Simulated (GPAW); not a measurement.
# 1T-ZrS2 monolayer: simulated STM images, part 2 of 2

Wanted: filled- and empty-state images of 1T-ZrS2 monolayer, with its work function.

GPAW 26.7.0; GPAW, PAW setups; layer in a repeated cell with vacuum, relaxation of atoms and in-plane cell (the session's first sound run).

So far. Step 2 (Relaxing the atoms): The relaxation lowered the energy of the cell by 0.171 eV (energies extrapolated to zero smearing; the optimiser's log prints free energies). The largest force left on a free atom is 0.0096 eV/Å.

### Step 3. The slab's potential (continued)

Level of this step: GPAW, PAW setups; slab in vacuum (GPAW).

Local density of states summed over the bias window over a1 and a2. Sample bias -1 V, constant height 3.0 Å over the top atom.

Ten even steps from '_' (0.66 × 1e-5 arbitrary) to '@' (2.15 × 1e-5 arbitrary):
```
______..::--====++++====--::..______
____..::--==++******++==--::..______
__..::--++**########**++--::..______
..::--++**##%%@@%%##**++--::..______
::--==**##@@@@@@@@##**==--::..____..
::==++##%%@@@@@@%%##++==::....__....
--==**##@@@@@@@@##**==--::..____..::
--++**##%%@@%%##**++--::..______..::
==++**########**++==::..________..::
--==++******++==--::..__________..::
--====++++====--::..____________..::
::----------::::..______________..::
::::::::::::....________________....
..............__________________....
____________________________________
____________..................______
__________....::::::::::::....______
________..::::----==----::::..______
```
Columns: a1 from 0 to 0.944; rows upwards: a2 from 0 to 0.944.

Tip height over the top atom over a1 and a2. Sample bias 1 V, constant current at the mean current 3.0 Å over the top atom.

Ten even steps from '_' (2.54 Å) to '@' (3.27 Å):
```
____::--++**####%%%%####**++--::____
__::--++**##%%%%%%%%%%##**++--::____
::--++**##%%@@@@@@@@%%##**++--::....
--++**##%%@@@@@@@@@@%%##**++--::..::
++**##%%@@@@@@@@@@@@%%##**++--::::--
**##%%@@@@@@@@@@@@@@%%##**==------==
**##%%@@@@@@@@@@@@%%##**++==----==++
##%%%%@@@@@@@@@@%%%%##**++==--==++**
##%%%%@@@@@@@@%%%%##**++========++**
####%%%%%%%%%%####**++====--====++**
**############****++====----====++**
**************++++====------====++++
++++++++++++========--------========
------------------==========--------
::::::::::::----============----::::
______....::--==++++++++++==--::....
______..::--==++********++==--::..__
______::--++****######****++--::____
```
Columns: a1 from 0 to 0.944; rows upwards: a2 from 0 to 0.944.

Local density of states summed over the bias window over a1 and a2. Sample bias 1 V, constant height 3.0 Å over the top atom.

Ten even steps from '0' (0.15 × 1e-5 arbitrary) to '9' (1.34 × 1e-5 arbitrary):
```
000123455554321000
001234566654321000
012356777765321000
123567888765321101
234678998764321111
345789998754321112
356789987653221122
456788876543211123
456777765432211223
455666554322212223
344554433222112223
333333322221112222
222222221111111122
111111111122211111
000011111222211111
000001122222221100
000011223333221100
000012334443321000
```
Columns: a1 from 0 to 0.944; rows upwards: a2 from 0 to 0.944.

The layer is gapped, so the Fermi level lies somewhere inside the gap, set by smearing and numerics, and these work functions are no property of the material; the band edges below the vacuum level are. The potential is flat to 6.6e-6 eV/Å where it is read, so the vacuum is wide enough.

### Step 4. A changed run

One more run, with changed settings.

run.py

```python
import json
import numpy as np
from ase import Atoms
from gpaw import GPAW, PW

slab = Atoms(
    ['S', 'Zr', 'S'],
    positions=[
        [1.84068, 1.06271, 9.00000],
        [0.00000, -0.00000, 10.44814],
        [-0.00000, 2.12544, 11.89627]],
    cell=[[3.68136, -0.0, 0.0], [-1.84068, 3.18815, 0.0], [0.0, 0.0, 20.8963]],
    pbc=[True, True, False])

slab.calc = GPAW(mode=PW(400), xc='PBE', kpts={'size': (9, 9, 1), 'gamma': True},
                 occupations={'name': 'fermi-dirac', 'width': 0.05}, nbands='160%',
                 convergence={'density': 1e-05}, maxiter=3,
                 poissonsolver={'dipolelayer': 'xy'},
                 symmetry={'tolerance': 1e-3}, txt='slab.txt')
result = {}
energy = slab.get_potential_energy()
fermi = slab.calc.get_fermi_level()
v = slab.calc.get_electrostatic_potential().mean((0, 1)) - fermi
n = slab.calc.get_pseudo_density().mean((0, 1))
L = slab.cell[2, 2]
z = np.arange(len(v)) * L / len(v)
low, high = slab.positions[:, 2].min(), slab.positions[:, 2].max()
below, above = np.interp([low - 6.8, high + 6.8], z, v)
slopes = [np.interp(x, z, np.gradient(v, z)) for x in (low - 6.8, high + 6.8)]
eps = np.array([[slab.calc.get_eigenvalues(k, s) for k in range(len(slab.calc.get_ibz_k_points()))]
                for s in range(slab.calc.get_number_of_spins())]) - fermi
top, bottom = eps[eps < 0].max(), eps[eps > 0].min()
dipole = slab.get_dipole_moment()[2]
print(f'energy {energy:.4f} eV, Fermi level {fermi:.4f} eV, dipole {dipole:.5f} e A')
print(f'potential 6.8 A off the faces, from the Fermi level: lower {below:.4f} eV, upper {above:.4f} eV')
print(f'slope of the potential there: lower {slopes[0]:.5f}, upper {slopes[1]:.5f} eV/A')
print(f'nearest levels on the mesh: {top:.4f} and {bottom:.4f} eV')
print('magnetic moment', round(slab.get_magnetic_moment(), 3))
result.update(energy=energy, fermi=fermi, dipole=dipole, below=below, above=above, slopes=slopes, edges=[top, bottom],
              z=z.tolist(), v=v.tolist(), n=n.tolist(), positions=slab.positions.tolist(),
              forces=slab.get_forces(apply_constraint=False).tolist(), moments=slab.get_magnetic_moments().tolist())
json.dump(result, open('result.json', 'w'))
```

On the command line:

```console
> OMP_NUM_THREADS=1 OPENBLAS_NUM_THREADS=1 python run.py
```

The program printed:

```text
gpaw.KohnShamConvergenceError
```

Wall time 6.1 s (1 thread of Arm Neoverse V2, shared host); peak memory 0.19 GiB.

No converged result was reached; the numbers in the log don't describe the system.

The fault put into the input: too few SCF iterations (maxiter = 3).

### Step 5. Outcome

```yaml
work_function_both_faces_fermi_level_placed_in_the_gap_by_the_smearing: 5.89 eV
ionisation_energy_from_the_upper_face_highest_filled_level_on_the_mesh: 6.47 eV
electron_affinity_from_the_upper_face_lowest_empty_kohn_sham_level_on_the_mesh: 5.25 eV
dipole_along_the_normal: -2.6e-4 e Å
corrugation_at_minus_1_v: 0.459 Å
corrugation_at_1_v: 0.726 Å
```

The corrugation at constant current is largest at 1 V, where the tip height varies by 0.73 Å over the cell. Negative sample bias images filled states, positive bias empty ones. The levels nearest the Fermi level on the mesh lie 1.22 eV apart, so the slab is gapped there: the smearing puts the Fermi level inside the gap, and from either face the ionisation energy is the work function plus 0.58 eV. Both are Kohn-Sham levels on the mesh, and semilocal gaps are too small, so the affinity tends to come out too large and the ionisation energy too small. The images are of Tersoff-Hamann type: an s-wave tip, no tip-sample forces, heights closer than in a microscope. Biases count from a Fermi level whose place in the gap is arbitrary, so only their reach past the band edges has a meaning. The small printed dipole stands for a step of 4.0 meV from the lower to the upper face, and the probes find 4.1 meV; values this small are near the numerical noise of both. The layer's cell and atoms come from the relaxation; spin-orbit coupling and temperature are left out.

[Logs are printed without paths, hosts, clocks, repeated set-up lines and the standing remarks that a program may print on its own settings, such as how far it seeks lower states.]

[Hosts, paths, dates, database ids (printed as entryN), source tags and the programs' standing remarks are cut or masked in the printed files.]
